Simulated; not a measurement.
# What other settings do to the phonons of GaSb (model cell, started as NiAs type), part 2 of 2

Which inputs matter for the phonons of GaSb (model cell, started as NiAs type), and which break the run?

DFT r2SCAN, scalar-relativistic, plane waves, PAW; PAW set soft_1.

So far. Step 2 (Modes at Γ): Before it was imposed, the acoustic sum rule was missed by 1.2e-4 eV/Å². Small misses are needed for a sound result but don't prove that mesh and cutoff are converged. The lowest optical mode is real, 76.5 cm⁻¹. Step 3 (Phonons on a q mesh): Symmetry leaves 2 wavevectors to solve. The lowest mode among them, the acoustic zeros apart, lies at q = (0, -0.5, 0) and is real, 31.6 cm⁻¹.

The structure was built from a prototype and need not be the compound's stable phase.

### Step 5. Test: Methfessel-Paxton smearing 0.05 eV

The change under test: Methfessel-Paxton smearing 0.05 eV. Smearing changes how the states near the Fermi level or the gap screen a displacement.

This step: DFT r2SCAN, scalar-relativistic, plane waves, PAW; PAW set soft_1.

input.yaml reads:

```yaml
crystal:
  lattice:
    - [3.9636075947, -2.9062e-06, 0.0]
    - [-1.9818012805, 3.4325863207, 0.0]
    - [0.0, 0.0, 7.009069616]
  atoms:
    - { symbol: Ga, position: [0.0, 0.0, 0.0] }
    - { symbol: Ga, position: [0.0, 0.0, 0.5] }
    - { symbol: Sb, position: [0.3333333333, 0.6666666667, 0.25] }
    - { symbol: Sb, position: [0.6666666667, 0.3333333333, 0.75] }
kpoints:
  mp_grid: { grid: [12, 12, 6] }
hamiltonian:
  xc: r2scan
  pseudopotentials: { kind: paw, paw: { folder: soft_1 } }
scf:
  occupations: { method: methfessel_paxton, width: 0.05 }
output:
  eigenvalues: true
phonons:
  method: dfpt
  qmesh: [2, 2, 1]
  temperatures: { t_max: 1000, t_step: 50 }
  qpath:
    path:
      - [[0.0, 0.0, 0.0], [0.5, 0.0, 0.0], [0.33333333, 0.33333333, 0.0], [0.0, 0.0, 0.0], [0.0, 0.0, 0.5], [0.5, 0.0, 0.5], [0.33333333, 0.33333333, 0.5], [0.0, 0.0, 0.5]]
      - [[0.5, 0.0, 0.5], [0.5, 0.0, 0.0]]
      - [[0.33333333, 0.33333333, 0.5], [0.33333333, 0.33333333, 0.0]]
    npoints: 10
```

Run with:

```bash
dft run input.yaml --threads 4 --pin off --max-ram 10240MiB --backend cpu --events-out ev --progress --plain --runs-dir out
```

Numbers of over 12 decimals in the logs are rounded to 6 here.

The log of the run:

```text
Engine: dft, aarch64-unknown-linux-gnu
Pseudopotentials: kind: paw
Pseudopotential: Ga, paw, valence charge 13, recommended cutoff 500 eV (meta_gga), soft_1/Ga.paw
Pseudopotential: Sb, paw, valence charge 15, recommended cutoff 500 eV (meta_gga), soft_1/Sb.paw
Functional definition: r2SCAN
  parameter k0 = 0.174
  parameter k1 = 0.065
  parameter a1 = 4.9479
  exchange = r2scan_x(k0 = k0, k1 = k1, a1 = a1)
  correlation = r2scan_c
Crystal: 4 atoms, lattice volume = 95.361 Å³
Basis set: ecut = 500 eV, 2419 PW (Γ), exchange–correlation on 150×150×270 points (125 copies of the dense FFT grid, shifted against one another)
Bands: 34, of which v1, the nominal top of the filled ones, is band 28 counted from 1 (27 counted from 0)
Symmetry: 24 space group operations
k-points: 242 of 864 (irreducible under 2 space group operations, time reversal used)
Non-local potential: Ga, projectors of the file, l = 0: 2, l = 1: 2, l = 2: 3, l = 3: 1
Non-local potential: Sb, projectors of the file, l = 0: 2, l = 1: 2, l = 2: 2, l = 3: 1
PAW form: soft (Blöchl's): semilocal exchange-correlation on the pseudo side does not see the compensation charge
PAW frozen core: Ga, regenerated for the run's functional (the file was generated under x = pbe(κ = 0.804, μ = 0.219515), c = pbe(β = 0.066725))
PAW frozen core: Sb, regenerated for the run's functional (the file was generated under x = pbe(κ = 0.804, μ = 0.219515), c = pbe(β = 0.066725))
PAW one-centre angular grid: Ga, 590 points (default); XC on 160 Gauss nodes
PAW one-centre angular grid: Sb, 590 points (default); XC on 160 Gauss nodes
Initial density: superposition of atomic densities (chi_scale 0.1, normalization cell, long waves kept (reshape's long-wave potential 0.00 eV rms))
Initial wavefunctions: pseudopotential atomic-orbital guess
Functional: x = r2scan, c = r2scan; τ floored in thin density (d = 2e-4 eV/Å³)
iter 1 solved again at ethr=9.65e-4 eV; its pass at ethr=3.10e-3 eV (dr2=5.41e-1 eV) is discarded
SCF iter   1: F=—  HF=-20578.539044 eV  |F-HF|=—  |Δ(HF+E_count)|=         —  Δρ=3.05e-2  dr2=5.44e-1  dr2_τ=3.00e-3  ethr=9.65e-4  ⟨swp⟩=1.0  Hψ=44956  notcnv=0
preconditioner: auto → Kerker (q_TF=auto, 2.497 Å⁻¹)  [metal: Δε(μ)=0.023 eV  Ē_g=14.558 eV  σ=0.050 eV  W_gap=0.38  n_scr=22 (ndim 8)  ℏωp=22.8 eV  f_vac=0.000  D(μ)=2.50/eV (n_scr^D=22)]
SCF iter   2: F=—  HF=-20578.580578 eV  |F-HF|=—  |Δ(HF+E_count)|=   4.15e-2  S|Δr|=    0.00e0  Δρ=1.74e-2  dr2=1.86e-1  dr2_τ=1.39e-3  ethr=9.65e-4  ⟨swp⟩=3.0  Hψ=13888  notcnv=0
preconditioner: auto → Resta (q_TF=auto, 2.497 Å⁻¹)  ε∞=3.5  [insulator: Δε(μ)=0.059 eV  Ē_g=14.389 eV  σ=0.050 eV  W_gap=0.54  n_scr=22 (ndim 8)  ℏωp=22.8 eV  f_vac=0.000  D(μ)=1.72/eV (n_scr^D=4)  ε∞_Penn≈3.5]
SCF iter   3: F=—  HF=-20578.593394 eV  |F-HF|=—  |Δ(HF+E_count)|=   1.28e-2  S|Δr|=    0.00e0  Δρ=5.49e-3  dr2=2.56e-2  dr2_τ=2.41e-4  ethr=3.33e-4  ⟨swp⟩=2.3  Hψ=14097  notcnv=0
SCF iter   4: F=—  HF=-20578.577307 eV  |F-HF|=—  |Δ(HF+E_count)|=   1.61e-2  S|Δr|=    0.00e0  Δρ=1.60e-3  dr2=2.43e-3  dr2_τ=2.03e-5  ethr=4.57e-5  ⟨swp⟩=2.0  Hψ=14036  notcnv=0
SCF iter   5: F=—  HF=-20578.578729 eV  |F-HF|=—  |Δ(HF+E_count)|=   1.42e-3  S|Δr|=    0.00e0  Δρ=4.25e-4  dr2=2.59e-4  dr2_τ=2.91e-6  ethr=4.35e-6  ⟨swp⟩=2.0  Hψ=12607  notcnv=0
SCF iter   6: F=—  HF=-20578.578763 eV  |F-HF|=—  |Δ(HF+E_count)|=   3.33e-5  S|Δr|=    0.00e0  Δρ=1.50e-4  dr2=2.06e-5  dr2_τ=1.89e-7  ethr=4.62e-7  ⟨swp⟩=2.3  Hψ=13245  notcnv=0
SCF iter   7: F=—  HF=-20578.578775 eV  |F-HF|=—  |Δ(HF+E_count)|=   1.18e-5  S|Δr|=    0.00e0  Δρ=2.58e-5  dr2=6.94e-7  dr2_τ=1.08e-8  ethr=3.68e-8  ⟨swp⟩=2.0  Hψ=12563  notcnv=0
SCF iter   8: F=—  HF=-20578.578775 eV  |F-HF|=—  |Δ(HF+E_count)|=   1.96e-7  S|Δr|=    0.00e0  Δρ=4.81e-6  dr2=1.88e-8  dr2_τ=6.10e-10  ethr=1.24e-9  ⟨swp⟩=2.0  Hψ=14993  notcnv=0
SCF iter   9: F=—  HF=-20578.578775 eV  |F-HF|=—  |Δ(HF+E_count)|=   1.95e-8  S|Δr|=    0.00e0  Δρ=1.43e-6  dr2=1.49e-9  dr2_τ=9.05e-12  ethr=3.35e-11  ⟨swp⟩=3.0  Hψ=15113  notcnv=0
SCF iter  10: F=—  HF=-20578.578775 eV  |F-HF|=—  |Δ(HF+E_count)|=  5.31e-10  S|Δr|=    0.00e0  Δρ=2.94e-7  dr2=3.34e-11  dr2_τ=6.13e-13  ethr=2.66e-12  ⟨swp⟩=2.0  Hψ=12563  notcnv=0
SCF iter  11: F=-20578.578775 eV  HF=-20578.578775 eV  |F-HF|=3.64e-12  |Δ(HF+E_count)|=  4.73e-11  S|Δr|=    0.00e0  Δρ=5.06e-8  dr2=2.83e-12  dr2_τ=8.52e-14  ethr=1.00e-12  ⟨swp⟩=6.2  Hψ=38024  notcnv=0
SCF 1 converged in 11 iterations: F = -20578.578775 eV  dr2 = 2.83e-12
[...]
phonons: the bands overlap, so this run is a metal and interpolates without the dipole-dipole term. If the crystal is really an insulator or semiconductor, its LO-TO splitting is missing
DFPT response loops at Γ: preconditioner auto → Kerker (q_TF=auto, 2.497 Å⁻¹) (partly filled bands, converged f_vac=0.000); β = 1.00, the filter's whole step (`scf.mixing.beta` (0.50) is not read by the response loops under this deck's `scf.mixing.preconditioner`; to damp them name `kerker` or `kerker_dos`, under which they read `scf.mixing.beta`, and type it under 1.00, their step now; both keys bind the ground state too); Broyden in place of MSR1
```

The job ended after 6 min (4 threads of Arm Neoverse V2, shared host; peak memory 4.1 GiB).

The run was cut off at the time limit after its SCF cycle had converged; no result of it is taken.

### Step 6. Test: shifted k mesh

The change under test: shifted k mesh. A shifted mesh samples other points and can lower the symmetry.

Changes to input.yaml since step 5:

```diff
@@ -11,3 +11,3 @@
 kpoints:
-  mp_grid: { grid: [12, 12, 6] }
+  mp_grid: { grid: [12, 12, 6], shift: [0.5, 0.5, 0.5] }
 hamiltonian:
@@ -16,3 +16,3 @@
 scf:
-  occupations: { method: methfessel_paxton, width: 0.05 }
+  occupations: { method: methfessel_paxton, width: 0.2 }
 output:
```

The log of the run:

```text
Warning: crystal.symmetry: narrowed to the stabiliser of the k-point mesh — unitary ops 24 → 8; excluded 16 operations that carry a point of the 12×12×6 mesh (shift [0.5, 0.5, 0.5]) off the mesh (the run samples exactly the mesh kpoints.mp_grid names, as under crystal.symmetry.detect: false, and its converged state has the mesh's symmetry, not the crystal's; ε∞, the Born charges and the force constants of a linear response (`dielectric:` by the response, `phonons.method: dfpt`) are averaged over those of the crystal's operations that the state keeps within a tolerance, where `mesh_tensors`, `unaveraged_element` or `gamma_mean_max_change_ev_ang2` stands beside them; [rest of the remark cut]
Engine: dft, aarch64-unknown-linux-gnu
Pseudopotentials: kind: paw
Pseudopotential: Ga, paw, valence charge 13, recommended cutoff 500 eV (meta_gga), soft_1/Ga.paw
Pseudopotential: Sb, paw, valence charge 15, recommended cutoff 500 eV (meta_gga), soft_1/Sb.paw
Functional definition: r2SCAN
  parameter k0 = 0.174
  parameter k1 = 0.065
  parameter a1 = 4.9479
  exchange = r2scan_x(k0 = k0, k1 = k1, a1 = a1)
  correlation = r2scan_c
Crystal: 4 atoms, lattice volume = 95.361 Å³
Basis set: ecut = 500 eV, 2419 PW (Γ), exchange–correlation on 150×150×270 points (125 copies of the dense FFT grid, shifted against one another)
Bands: 34, of which v1, the nominal top of the filled ones, is band 28 counted from 1 (27 counted from 0)
Symmetry: 8 space group operations
k-points: 432 of 864 (irreducible under 1 space group operation, time reversal used)
Non-local potential: Ga, projectors of the file, l = 0: 2, l = 1: 2, l = 2: 3, l = 3: 1
Non-local potential: Sb, projectors of the file, l = 0: 2, l = 1: 2, l = 2: 2, l = 3: 1
PAW form: soft (Blöchl's): semilocal exchange-correlation on the pseudo side does not see the compensation charge
PAW frozen core: Ga, regenerated for the run's functional (the file was generated under x = pbe(κ = 0.804, μ = 0.219515), c = pbe(β = 0.066725))
PAW frozen core: Sb, regenerated for the run's functional (the file was generated under x = pbe(κ = 0.804, μ = 0.219515), c = pbe(β = 0.066725))
PAW one-centre angular grid: Ga, 590 points (default); XC on 160 Gauss nodes
PAW one-centre angular grid: Sb, 590 points (default); XC on 160 Gauss nodes
Initial density: superposition of atomic densities (chi_scale 0.1, normalization cell, long waves kept (reshape's long-wave potential 0.00 eV rms))
Initial wavefunctions: pseudopotential atomic-orbital guess
Functional: x = r2scan, c = r2scan; τ floored in thin density (d = 2e-4 eV/Å³)
iter 1 solved again at ethr=9.72e-4 eV; its pass at ethr=3.10e-3 eV (dr2=5.45e-1 eV) is discarded
SCF iter   1: F=—  HF=-20578.539386 eV  |F-HF|=—  |Δ(HF+E_count)|=         —  Δρ=3.03e-2  dr2=5.49e-1  dr2_τ=2.96e-3  ethr=9.72e-4  ⟨swp⟩=1.0  Hψ=76887  notcnv=0
preconditioner: auto → Kerker (q_TF=auto, 2.497 Å⁻¹)  [metal: Δε(μ)=0.023 eV  Ē_g=14.559 eV  σ=0.200 eV  W_gap=0.10  n_scr=22 (ndim 8)  ℏωp=22.8 eV  f_vac=0.000  D(μ)=1.95/eV (n_scr^D=10)]
SCF iter   2: F=—  HF=-20578.577695 eV  |F-HF|=—  |Δ(HF+E_count)|=   3.83e-2  S|Δr|=    0.00e0  Δρ=1.73e-2  dr2=1.86e-1  dr2_τ=1.38e-3  ethr=9.72e-4  ⟨swp⟩=3.0  Hψ=24792  notcnv=0
SCF iter   3: F=—  HF=-20578.589563 eV  |F-HF|=—  |Δ(HF+E_count)|=   1.19e-2  S|Δr|=    0.00e0  Δρ=5.65e-3  dr2=2.90e-2  dr2_τ=2.62e-4  ethr=3.32e-4  ⟨swp⟩=2.0  Hψ=25027  notcnv=0
SCF iter   4: F=—  HF=-20578.573849 eV  |F-HF|=—  |Δ(HF+E_count)|=   1.57e-2  S|Δr|=    0.00e0  Δρ=1.88e-3  dr2=4.37e-3  dr2_τ=2.41e-5  ethr=5.17e-5  ⟨swp⟩=2.0  Hψ=22474  notcnv=0
SCF iter   5: F=—  HF=-20578.575489 eV  |F-HF|=—  |Δ(HF+E_count)|=   1.64e-3  S|Δr|=    0.00e0  Δρ=6.66e-4  dr2=8.23e-4  dr2_τ=5.06e-6  ethr=7.80e-6  ⟨swp⟩=2.0  Hψ=22444  notcnv=0
SCF iter   6: F=—  HF=-20578.575583 eV  |F-HF|=—  |Δ(HF+E_count)|=   9.47e-5  S|Δr|=    0.00e0  Δρ=2.45e-4  dr2=7.84e-5  dr2_τ=4.50e-7  ethr=1.47e-6  ⟨swp⟩=3.0  Hψ=22874  notcnv=0
SCF iter   7: F=—  HF=-20578.575612 eV  |F-HF|=—  |Δ(HF+E_count)|=   2.91e-5  S|Δr|=    0.00e0  Δρ=6.73e-5  dr2=5.78e-6  dr2_τ=3.86e-8  ethr=1.40e-7  ⟨swp⟩=2.0  Hψ=22494  notcnv=0
SCF iter   8: F=—  HF=-20578.575615 eV  |F-HF|=—  |Δ(HF+E_count)|=   2.94e-6  S|Δr|=    0.00e0  Δρ=1.28e-5  dr2=1.38e-7  dr2_τ=1.56e-9  ethr=1.03e-8  ⟨swp⟩=2.0  Hψ=25713  notcnv=0
SCF iter   9: F=—  HF=-20578.575616 eV  |F-HF|=—  |Δ(HF+E_count)|=   9.17e-7  S|Δr|=    0.00e0  Δρ=3.15e-6  dr2=1.23e-8  dr2_τ=5.02e-11  ethr=2.46e-10  ⟨swp⟩=2.0  Hψ=22601  notcnv=0
SCF iter  10: F=—  HF=-20578.575616 eV  |F-HF|=—  |Δ(HF+E_count)|=   7.56e-9  S|Δr|=    0.00e0  Δρ=6.81e-7  dr2=2.59e-10  dr2_τ=1.57e-11  ethr=2.19e-11  ⟨swp⟩=2.0  Hψ=21279  notcnv=0
SCF iter  11: F=—  HF=-20578.575616 eV  |F-HF|=—  |Δ(HF+E_count)|=  3.64e-11  S|Δr|=    0.00e0  Δρ=1.48e-7  dr2=2.70e-11  dr2_τ=1.59e-13  ethr=1.00e-12  ⟨swp⟩=2.0  Hψ=25999  notcnv=0
SCF iter  12: F=-20578.575616 eV  HF=-20578.575616 eV  |F-HF|=7.28e-12  |Δ(HF+E_count)|=  1.46e-11  S|Δr|=    0.00e0  Δρ=6.68e-8  dr2=5.88e-12  dr2_τ=2.30e-14  ethr=1.00e-12  ⟨swp⟩=6.2  Hψ=64376  notcnv=0
the search or the solves at the SCF's close seem to have found levels that the self-consistency loop had missed (the run counts 2). By its estimate they hold under 1e-12 electrons; where the run keeps them, the occupations were computed again with them
SCF 1 converged in 12 iterations: F = -20578.575616 eV  dr2 = 5.88e-12
[...]
phonons: the bands overlap, so this run is a metal and interpolates without the dipole-dipole term. If the crystal is really an insulator or semiconductor, its LO-TO splitting is missing
DFPT response loops at Γ: preconditioner auto → Kerker (q_TF=auto, 2.497 Å⁻¹) (partly filled bands, converged f_vac=0.000); β = 1.00, the filter's whole step (`scf.mixing.beta` (0.50) is not read by the response loops under this deck's `scf.mixing.preconditioner`; to damp them name `kerker` or `kerker_dos`, under which they read `scf.mixing.beta`, and type it under 1.00, their step now; both keys bind the ground state too); Broyden in place of MSR1
NSCF: frozen V_eff on 126 k-points
NSCF: frozen V_eff on 864 k-points
DFPT response loops at q = (0, -0.5, 0) (fractional): mixed as the last ones told, above
```

Elapsed: 24 min, on 4 threads; peak memory 6 GiB.

The run was cut off at the time limit after its SCF cycle had converged; no result of it is taken.

### Step 7. Summary of results

```yaml
highest_optical_mode_at_the_zone_centre_no_lo_to_term_base: 127 cm⁻¹
lowest_optical_zone_centre_mode_base: 76.5 cm⁻¹
```

What this shows: With a key typed from memory the run was refused at the start: a misspelt key. With Methfessel-Paxton smearing 0.05 eV the run was stopped at its time limit after 361 s, which says nothing on the setting. With shifted k mesh the run was stopped at its time limit after 1445 s, which says nothing on the setting. The q mesh is too sparse to interpolate, so only the solved wavevectors are given. With no gap, or one that is small against the smearing, the frequencies hang on the k mesh and the smearing, most of all near Kohn anomalies. Spin-orbit coupling is left out, which can matter for the heavy elements here. A phonon run warned that its eigensolver left some bands unconverged in a pass. The starting cell was built on a prototype and not taken from a measurement, so the phase need not exist. These are harmonic frequencies at zero temperature: anharmonic shifts, linewidths and thermal expansion are left out.

[Logs are printed without paths, hosts, clocks, repeated set-up lines and the standing remarks that a program may print on its own settings, such as how far it seeks lower states.]

[Hosts, paths, dates, database ids (printed as entryN), source tags and the programs' standing remarks are cut or masked in the printed files.]
